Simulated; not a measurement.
**The stack of In2Se2 under 1T-BiSeCl, shifted by a third of the diagonal between two gates**

How does the stack of In2Se2 under 1T-BiSeCl, shifted by a third of the diagonal take up charge from its gate?

Calculated with an electronic-structure code; plane-wave DFT, PBEsol-D3(BJ), built-in PAW.

### 1. The structure

The cell holds 7 atoms: 3 Se, 2 In, 1 Cl and 1 Bi. Its edges and angles: a = 4.139 Å, b = 4.139 Å, c = 53.239 Å, α = 90.0°, β = 90.0°, γ = 120.0°. Regions: layer 1: In2Se2, 4 atoms (2 Se and 2 In); layer 2: 1T-BiSeCl, 3 atoms (1 Cl, 1 Bi and 1 Se). Vacuum lies along c.

### 2. Relaxing the slab

The starting cell is a guess, so the in-plane lattice and the atoms are relaxed first, with the slab cut off from its images along the normal.

input.yaml reads:

```yaml
crystal:
  lattice:
    - [4.13875, 0.0, 0.0]
    - [-2.069375, 3.5842626399, 0.0]
    - [0.0, 0.0, 53.2385375982]
  atoms:
    - { symbol: Se, position: [0.3333333333, 0.6666666667, 0.3953902746] }
    - { symbol: In, position: [0.0, 0.0, 0.4170184933] }
    - { symbol: In, position: [0.0, 0.0, 0.4703633094] }
    - { symbol: Se, position: [0.3333333333, 0.6666666667, 0.4919915281] }
    - { symbol: Cl, position: [0.0, 0.0, 0.5502200246] }
    - { symbol: Bi, position: [0.3333333333, 0.6666666667, 0.5756965583] }
    - { symbol: Se, position: [0.6666666667, 0.3333333333, 0.6046097254] }
  periodic: [true, true, false]
kpoints:
  mp_grid: { grid: [12, 12, 1] }
hamiltonian:
  xc: pbesol
  dispersion: d3bj
scf:
  occupations: { method: fermi_dirac, width: 0.05 }
  convergence: { dr2_threshold: 1.0e-09 }
relax:
  f_tol: 0.004
  max_steps: 90
  cell: {}
output:
  write_potential: true
  write_density: true
  volumetric_format: npy
```

Started as:

```bash
dft run input.yaml --threads 4 --pin off --max-ram 12288MiB --backend cpu --events-out ev --progress --plain --runs-dir out
```

Numbers of over 12 decimals in the logs are rounded to 6 here.

What it wrote:

```text
Warning: relax.cell: scf.convergence.dr2_threshold = 1e-9 eV is looser than the 1.56656407364e-10 eV advised for a relaxation that steers and ends on the stress (1e-10 eV for each atom of the cell: 7, times the square of relax.cell.stress_2d_tol = 0.05 N/m over 21.1 Å (the atoms' height at the walk's start and 5 Å past either face), 2.365e-2 GPa, over a crystal's default 0.05). What an SCF threshold leaves in a stress goes as its square root, and in the free energy as the threshold itself, and one threshold admits the most on a small cell: [figures from the program's tests cut] Set scf.convergence.dr2_threshold to 1.56656407364e-10 eV or tighter. [rest of the remark cut]
Engine: dft, aarch64-unknown-linux-gnu
Pseudopotentials: kind: paw
Pseudopotential: Se, paw, valence charge 16, recommended cutoff 420 eV (normal), Se.paw
Pseudopotential: In, paw, valence charge 13, recommended cutoff 420 eV (normal), In.paw
Pseudopotential: Cl, paw, valence charge 7, recommended cutoff 420 eV (normal), Cl.paw
Pseudopotential: Bi, paw, valence charge 15, recommended cutoff 420 eV (normal), Bi.paw
Functional definition: PBEsol
  exchange = pbesol_x
  correlation = pbesol_c
Crystal: 7 atoms, lattice volume = 789.760 Å³
Basis set: ecut = 420 eV, 15213 PW (Γ), exchange–correlation on 60×60×720 points (8 copies of the dense FFT grid, shifted against one another)
Bands: 58, of which v1, the nominal top of the filled ones, is band 48 counted from 1 (47 counted from 0)
Symmetry: 6 space group operations
Space group: P3m1 (ITA 156), of the structure as read, at distance tolerance 9.2e-5 Å
k-points: 19 of 144 (time reversal used)
Non-local potential: Se, projectors of the file, l = 0: 2, l = 1: 2, l = 2: 3, l = 3: 1
Non-local potential: In, projectors of the file, l = 0: 2, l = 1: 2, l = 2: 2, l = 3: 2
Non-local potential: Cl, projectors of the file, l = 0: 2, l = 1: 2, l = 2: 2
Non-local potential: Bi, projectors of the file, l = 0: 2, l = 1: 2, l = 2: 2, l = 3: 2
PAW form: soft (Blöchl's): semilocal exchange-correlation on the pseudo side does not see the compensation charge
PAW frozen core: Se, regenerated for the run's functional, and the local potential with it (the file was generated under x = pbe(κ = 0.804, μ = 0.219515), c = pbe(β = 0.066725))
PAW frozen core: In, regenerated for the run's functional, and the local potential with it (the file was generated under x = pbe(κ = 0.804, μ = 0.219515), c = pbe(β = 0.066725))
PAW frozen core: Cl, regenerated for the run's functional, and the local potential with it (the file was generated under x = pbe(κ = 0.804, μ = 0.219515), c = pbe(β = 0.066725))
PAW frozen core: Bi, regenerated for the run's functional, and the local potential with it (the file was generated under x = pbe(κ = 0.804, μ = 0.219515), c = pbe(β = 0.066725))
PAW one-centre angular grid: Se, 590 points (default); XC on 64 Gauss nodes
PAW one-centre angular grid: In, 590 points (default); XC on 64 Gauss nodes
PAW one-centre angular grid: Cl, 110 points (default); XC on 64 Gauss nodes
PAW one-centre angular grid: Bi, 590 points (default); XC on 64 Gauss nodes
Initial density: superposition of atomic densities (neutral atoms: chi_scale 0, normalization atom), corrected by the library's trained network
Initial wavefunctions: pseudopotential atomic-orbital guess
Functional: x = pbesol(κ = 0.804, μ = 0.123457), c = pbesol(β = 0.046)
SCF iter   1: F=—  HF=-40631.381556 eV  |F-HF|=—  |Δ(HF+E_count)|=         —  Δρ=2.12e-3  dr2=1.07e-1  ethr=1.77e-3  ⟨swp⟩=18.0  Hψ=6721  notcnv=0  defer=4
preconditioner: auto → Resta (q_TF=auto, 1.920 Å⁻¹)  ε∞=1.6  [insulator: Δε(μ)=0.608 eV  Ē_g=12.493 eV  σ=0.050 eV  W_gap=0.99  n_scr=110 (ndim 8)  ℏωp=9.9 eV  f_vac=0.726  D(μ)=0.01/eV (n_scr^D=0)  ε∞_Penn≈1.6  vacuum switching on, ρ_ref=1.1e-2 e/Å³]
SCF iter   2: F=—  HF=-40631.383711 eV  |F-HF|=—  |Δ(HF+E_count)|=   2.15e-3  Δρ=1.50e-3  dr2=2.20e-1  ethr=1.12e-4  ⟨swp⟩=4.0  Hψ=2306  notcnv=0  defer=49
SCF iter   3: F=—  HF=-40631.368379 eV  |F-HF|=—  |Δ(HF+E_count)|=   1.53e-2  Δρ=8.45e-4  dr2=7.01e-2  ethr=1.12e-4  ⟨swp⟩=3.6  Hψ=1435  notcnv=0  defer=49
SCF iter   4: F=—  HF=-40631.362673 eV  |F-HF|=—  |Δ(HF+E_count)|=   5.71e-3  Δρ=3.62e-4  dr2=5.14e-3  ethr=7.31e-5  ⟨swp⟩=2.3  Hψ=1348  notcnv=0  defer=44
SCF iter   5: F=—  HF=-40631.362642 eV  |F-HF|=—  |Δ(HF+E_count)|=   3.06e-5  Δρ=2.12e-4  dr2=1.96e-3  ethr=5.35e-6  ⟨swp⟩=3.0  Hψ=1540  notcnv=0  defer=44
SCF iter   6: F=—  HF=-40631.362530 eV  |F-HF|=—  |Δ(HF+E_count)|=   1.13e-4  Δρ=1.23e-4  dr2=1.08e-4  ethr=2.04e-6  ⟨swp⟩=2.3  Hψ=1263  notcnv=0  defer=44
SCF iter   7: F=—  HF=-40631.362591 eV  |F-HF|=—  |Δ(HF+E_count)|=   6.16e-5  Δρ=4.47e-5  dr2=1.42e-5  ethr=1.13e-7  ⟨swp⟩=3.1  Hψ=2057  notcnv=0  defer=44
SCF iter   8: F=—  HF=-40631.362611 eV  |F-HF|=—  |Δ(HF+E_count)|=   1.94e-5  Δρ=1.35e-5  dr2=1.37e-6  ethr=1.47e-8  ⟨swp⟩=2.7  Hψ=1767  notcnv=0  defer=44
SCF iter   9: F=—  HF=-40631.362671 eV  |F-HF|=—  |Δ(HF+E_count)|=   6.08e-5  Δρ=3.87e-6  dr2=1.20e-7  ethr=1.42e-9  ⟨swp⟩=3.0  Hψ=2254  notcnv=0  defer=44
SCF iter  10: F=—  HF=-40631.362671 eV  |F-HF|=—  |Δ(HF+E_count)|=   1.01e-7  Δρ=1.15e-6  dr2=9.00e-9  ethr=1.25e-10  ⟨swp⟩=3.1  Hψ=2052  notcnv=0  defer=44
SCF iter  11: F=—  HF=-40631.362671 eV  |F-HF|=—  |Δ(HF+E_count)|=   4.55e-8  Δρ=4.18e-7  dr2=2.91e-9  ethr=9.38e-12  ⟨swp⟩=3.0  Hψ=2217  notcnv=0  defer=44
SCF iter  12: F=-40631.362671 eV  HF=-40631.362671 eV  |F-HF|=6.04e-10  |Δ(HF+E_count)|=   1.96e-9  Δρ=9.69e-8  dr2=2.10e-10  ethr=1.04e-12  ⟨swp⟩=11.3  Hψ=7894  notcnv=0
SCF 1 converged in 12 iterations: F = -40631.362671 eV  dr2 = 2.10e-10
  greatest PAW one-centre occupation: 1.000 electrons in one spin orbital (limit 2), on the Se atom at site 6 (counted from 0), in its partial waves of l = 2
relax step   1: F+E_penalty+E_count = -40631.36267148 eV  Δ(F+E_penalty+E_count) = +0.000e0 eV  max|allowed force component| = 1.364e0 eV/Å  Δτ_max = 0.0000 Å  P = -1.097 N/m  Ω = 789.760 Å³  fix = [c, alpha, beta]  reactions: c -0.000 N/m  (12 SCF iters, accepted)
Crystal: 7 atoms, lattice volume = 781.425 Å³
Basis set: ecut = 420 eV, 15069 PW (Γ), exchange–correlation on 60×60×720 points (8 copies of the dense FFT grid, shifted against one another)
Initial density: handed on by an earlier stage of this run
Initial wavefunctions: those handed on with the density
iter 1 solved again at ethr=4.18e-4 eV; its pass at ethr=3.10e-3 eV (dr2=4.01e-1 eV) is discarded
[...]
relax step   4: F+E_penalty+E_count = -40631.71812446 eV  Δ(F+E_penalty+E_count) = -3.104e-2 eV  max|allowed force component| = 6.707e-2 eV/Å  Δτ_max = 0.0654 Å  P = -0.112 N/m  Ω = 738.685 Å³  energy of the carried Pulay correction = +2.045e-3 eV  fix = [c, alpha, beta]  reactions: c -0.000 N/m  (11 SCF iters, accepted)
[...]
relax step   5: F+E_penalty+E_count = -40631.72249859 eV  Δ(F+E_penalty+E_count) = -4.374e-3 eV  max|allowed force component| = 4.121e-2 eV/Å  Δτ_max = 0.0626 Å  P = -0.058 N/m  Ω = 732.925 Å³  energy of the carried Pulay correction = +2.285e-3 eV  fix = [c, alpha, beta]  reactions: c -0.000 N/m  (11 SCF iters, accepted)
[...]
relax step   6: F+E_penalty+E_count = -40631.72283904 eV  Δ(F+E_penalty+E_count) = -3.404e-4 eV  max|allowed force component| = 7.508e-3 eV/Å  Δτ_max = 0.0189 Å  P = +0.006 N/m  Ω = 731.779 Å³  energy of the carried Pulay correction = +2.332e-3 eV  fix = [c, alpha, beta]  reactions: c +0.000 N/m  (10 SCF iters, accepted)
[...]
relax step   7: F+E_penalty+E_count = -40631.72284368 eV  Δ(F+E_penalty+E_count) = -4.636e-6 eV  max|allowed force component| = 6.874e-4 eV/Å  Δτ_max = 0.0010 Å  P = +0.002 N/m  Ω = 731.861 Å³  energy of the carried Pulay correction = +2.329e-3 eV  fix = [c, alpha, beta]  reactions: c +0.000 N/m  (7 SCF iters, accepted)
Basis set: ecut = 420 eV, 14457 PW (Γ), exchange–correlation on 54×54×720 points (8 copies of the dense FFT grid, shifted against one another)
Initial wavefunctions: pseudopotential atomic-orbital guess (no wavefunctions were taken with the density)
iter 1 solved again at ethr=6.34e-7 eV; its pass at ethr=3.10e-3 eV (dr2=6.09e-4 eV) is discarded
SCF iter   1: F=—  HF=-40631.720586 eV  |F-HF|=—  |Δ(HF+E_count)|=         —  Δρ=4.49e-5  dr2=2.64e-6  ethr=6.34e-7  ⟨swp⟩=5.7  Hψ=10886  notcnv=0
preconditioner: auto → Resta (q_TF=auto, 1.945 Å⁻¹)  ε∞=1.7  [insulator: Δε(μ)=0.969 eV  Ē_g=12.478 eV  σ=0.050 eV  W_gap=1.00  n_scr=98 (ndim 8)  ℏωp=10.3 eV  f_vac=0.721  D(μ)=0.00/eV (n_scr^D=0)  ε∞_Penn≈1.7  vacuum switching on, ρ_ref=1.1e-2 e/Å³]
SCF iter   2: F=—  HF=-40631.720654 eV  |F-HF|=—  |Δ(HF+E_count)|=   6.78e-5  Δρ=2.14e-5  dr2=6.14e-7  ethr=2.76e-9  ⟨swp⟩=4.1  Hψ=2972  notcnv=0
SCF iter   3: F=—  HF=-40631.720655 eV  |F-HF|=—  |Δ(HF+E_count)|=   5.37e-7  Δρ=5.26e-6  dr2=4.25e-7  ethr=6.39e-10  ⟨swp⟩=3.5  Hψ=1975  notcnv=0
SCF iter   4: F=—  HF=-40631.720655 eV  |F-HF|=—  |Δ(HF+E_count)|=   7.01e-8  Δρ=3.52e-6  dr2=9.20e-7  ethr=4.43e-10  ⟨swp⟩=2.4  Hψ=1461  notcnv=0
SCF iter   5: F=—  HF=-40631.720655 eV  |F-HF|=—  |Δ(HF+E_count)|=   7.40e-8  Δρ=1.28e-6  dr2=6.84e-8  ethr=4.43e-10  ⟨swp⟩=1.8  Hψ=1171  notcnv=0
SCF iter   6: F=—  HF=-40631.720655 eV  |F-HF|=—  |Δ(HF+E_count)|=   4.20e-9  Δρ=4.46e-7  dr2=5.01e-9  ethr=7.12e-11  ⟨swp⟩=2.3  Hψ=1493  notcnv=0
SCF iter   7: F=-40631.720655 eV  HF=-40631.720655 eV  |F-HF|=1.67e-10  |Δ(HF+E_count)|=  3.42e-10  Δρ=2.36e-7  dr2=6.56e-10  ethr=1.04e-12  ⟨swp⟩=15.8  Hψ=9901  notcnv=0
SCF 8 converged in 7 iterations: F = -40631.720655 eV  dr2 = 6.56e-10
relax step   8: F+E_penalty+E_count = -40631.72065473 eV  Δ(F+E_penalty+E_count) = +2.189e-3 eV  max|allowed force component| = 9.147e-4 eV/Å  Δτ_max = 0.0000 Å  P = -0.003 N/m  Ω = 731.861 Å³  fix = [c, alpha, beta]  reactions: c -0.000 N/m  stress off target by 2.66e-3 N/m on what of the cell is left free  SCF on the basis re-selected at this cell (its energy is not comparable with the rows above)  (7 SCF iters)
basis re-selected at this cell: Δ(F+E_penalty+E_count) = +2.189e-3 eV, ΔP = -0.004 N/m vs the last step (what re-selecting the basis moved, of the pressure what is left beyond the Pulay correction that the steps carried, after the strain that the cell walked since its last selection, with what the two solves' SCF thresholds leave and, on support functions, any second-order correction that the steps lacked; it is no measure of the basis error at this ecutwfc). The dense FFT grid was sized anew with the basis: this SCF ran on 27×27×360 points, the steps before it on 30×30×360, so part of this shift can come from that change (see relax.cell in the input reference). [rest of the remark cut]
WARN: The output density's exchange-correlation potential varies sharply where the density is thin. Do not read a vacuum level from v_tot or v_xc, or from such a field of the output density. On a cell that repeats whose density bears no net charge and no dipole along the vacuum's axis use v_es (v_loc + v_h of the components); under efield.dipole_correction with no amplitude use v_es + v_field, which holds any externa [...]
SCF converged after 7 iterations
Free energy (F): -40631.720655 eV
Harris-Foulkes:  -40631.720655 eV  (|F-HF|=1.67e-10)
Internal energy: -40631.720651 eV  (E = F + TS)
E sigma→0 (E₀):  -40631.720653 eV
Entropy (-TS):   -0.000004 eV (-0.001 meV/atom)
Fermi energy:    -5.088260 eV
--- Per-component energies (eV) ---
  E_band       = -2652.708297
  E_kinetic    = 1305.035540
  E_local      = -532087.762647  (includes V_loc(G=0)·N_el)
  E_nonlocal   = -447.865029
  E_hartree    = 264786.978643
  E_xc         = -993.697554
  E_vxc        = -759.864356  (∫ρ·V_xc dr)
  E_paw        = -24922.216987  (= ΣΔE_a)
  E_vpaw       = -236.199598  (= ΣTr[D̂ρ^β])
  E_aug_tail   = -0.002107  (compensation charges beyond the density's cutoff)
  E_ewald      = 251725.851393
  E_disp       = -1.707244  (pairwise vdW)
  E_core_change = 3.665341  (= ΣΔE_core)
  E_smearing   = -0.000004  (= −TS)
  E_closure    = -0.000000  (closes the sum)
  Σ components = -40631.720655   (vs F -40631.720655, Δ=0.00e0)
--- Forces (eV/Å), atoms counted from 1 ---
  atom   1  Se     0.00000000     0.00000000    -0.00091453
  atom   2  In     0.00000000    -0.00000000     0.00061385
  atom   3  In     0.00000000    -0.00000000     0.00038773
  atom   4  Se     0.00000000     0.00000000    -0.00023033
  atom   5  Cl     0.00000000     0.00000000     0.00010304
  atom   6  Bi    -0.00000000    -0.00000000    -0.00002285
  atom   7  Se     0.00000000    -0.00000000     0.00006438
  max |Σ_I F_I| component: 1.29e-6 eV/Å
--- 2D stress c σ (N/m, compression-positive) ---
       -0.002657       0.000000      -0.000000
        0.000000      -0.002657      -0.000000
       -0.000000      -0.000000      -0.000000
  P = ½ c Tr σ = -0.0027 N/m
--- Band table (eV; the first three rows and the last of 19) ---
  k-point 0: bands = [... 44 lower, -6.2023, -6.1040, -6.1040, -5.7044, -4.6761, -3.8398, -3.2305, -3.2305, ... 6 higher]
  k-point 1: bands = [... 44 lower, -6.4213, -6.2923, -6.1856, -5.6451, -4.3050, -3.5754, -3.2541, -3.1190, ... 6 higher]
  k-point 2: bands = [... 44 lower, -6.5211, -6.5018, -6.3932, -5.6773, -3.9401, -3.1452, -2.9335, -2.8645, ... 6 higher]
  k-point 18: bands = [... 44 lower, -7.6196, -7.1868, -6.7944, -6.7228, -3.2583, -3.1667, -2.4801, -2.3480, ... 6 higher]
  the weakly bound empty levels are not read free of the cell's end (no_gap_told)
--- Relaxed structure (7 steps of the walk, 7 accepted, 1 SCFs on fresh bases) ---
  F+E_penalty+E_count = -40631.72065473 eV   max|allowed force component| = 9.147e-4 eV/Å   (the final SCF, on the basis selected at the relaxed cell)
  cell:  # Å, volume = 731.8606 Å³
    - [3.984151, 0, 0]
    - [-1.992076, 3.450376, 0]
    - [0, 0, 53.2385375982]
  atoms:
    - { symbol: Se, position: [0.333333, 0.666667, 0.394065] }
    - { symbol: In, position: [-3.9669237918152123e-17, -4.720335989272344e-17, 0.418121] }
    - { symbol: In, position: [-4.353939339910391e-17, -4.720335989272344e-17, 0.469840] }
    - { symbol: Se, position: [0.333333, 0.666667, 0.493770] }
    - { symbol: Cl, position: [-5.521727433204996e-17, -4.720335989272342e-17, 0.544791] }
    - { symbol: Bi, position: [0.333333, 0.666667, 0.577204] }
    - { symbol: Se, position: [0.666667, 0.333333, 0.607499] }
```

The job ended after 3.4 min (4 threads of Arm Neoverse V2, shared host; peak memory 1.7 GiB; 13 min of CPU time).

Relaxation path:

```
step  energy less that of the first step (eV)  largest force component (eV/Å)  volume (Å³)
   1                                   0.0000                          1.3637       789.76
   2                                  -0.2269                          0.5389       781.42
   3                                  -0.3244                          0.4726       748.00
   4                                  -0.3555                          0.0671       738.69
   5                                  -0.3598                          0.0412       732.92
   6                                  -0.3602                          0.0075       731.78
   7                                  -0.3602                          0.0007       731.86
  8*                                  -0.3580                          0.0009       731.86
```

Relaxation steps marked * repeat the geometry before them on a plane-wave basis chosen anew for their cell, so energy and pressure can jump there.

The run keeps the 6 symmetry operations that it works with, so distortions that break them were not tested.

```
cell as run  before  after  change
      a (Å)   4.139  3.984  -3.7 %
      b (Å)   4.139  3.984  -3.7 %
```

The atoms that moved most (Å, along periodic axes as changes of fractional coordinates times the final cell, across vacuum about the mean position):

```
atom     dx     dy      dz  length
 Cl5  0.000  0.000  -0.289   0.289
 Se7  0.000  0.000   0.154   0.154
 Se4  0.000  0.000   0.095   0.095
 Bi6  0.000  0.000   0.080   0.080
 Se1  0.000  0.000  -0.071   0.071
 In2  0.000  0.000   0.059   0.059
 In3  0.000  0.000  -0.028   0.028
```

The relaxed structure:

```cif
data_structure
_symmetry_space_group_name_H-M 'P 1'
_symmetry_Int_Tables_number 1
_cell_length_a 3.9842
_cell_length_b 3.9842
_cell_length_c 53.2385
_cell_angle_alpha 90.000
_cell_angle_beta 90.000
_cell_angle_gamma 120.000
_cell_volume 731.86
loop_
_atom_site_label
_atom_site_type_symbol
_atom_site_fract_x
_atom_site_fract_y
_atom_site_fract_z
_atom_site_occupancy
Se1 Se 0.33333 0.66667 0.39406 1
In2 In 0.00000 0.00000 0.41812 1
In3 In 0.00000 0.00000 0.46984 1
Se4 Se 0.33333 0.66667 0.49377 1
Cl5 Cl 0.00000 0.00000 0.54479 1
Bi6 Bi 0.33333 0.66667 0.57720 1
Se7 Se 0.66667 0.33333 0.60750 1
```

The lattice constant a goes from 4.139 to 3.984 Å.

[end of part 1 of 3]

[Logs are printed without paths, hosts, clocks, repeated set-up lines and the standing remarks that a program may print on its own settings, such as how far it seeks lower states.]

[Hosts, paths, dates, database ids (printed as entryN), source tags and the programs' standing remarks are cut or masked in the printed files.]

[Maps of the electrostatic potential energy from the program leave out the sawtooth potential of an applied field or a dipole correction, so their vacuum need not be flat; planar profiles and work functions include it.]
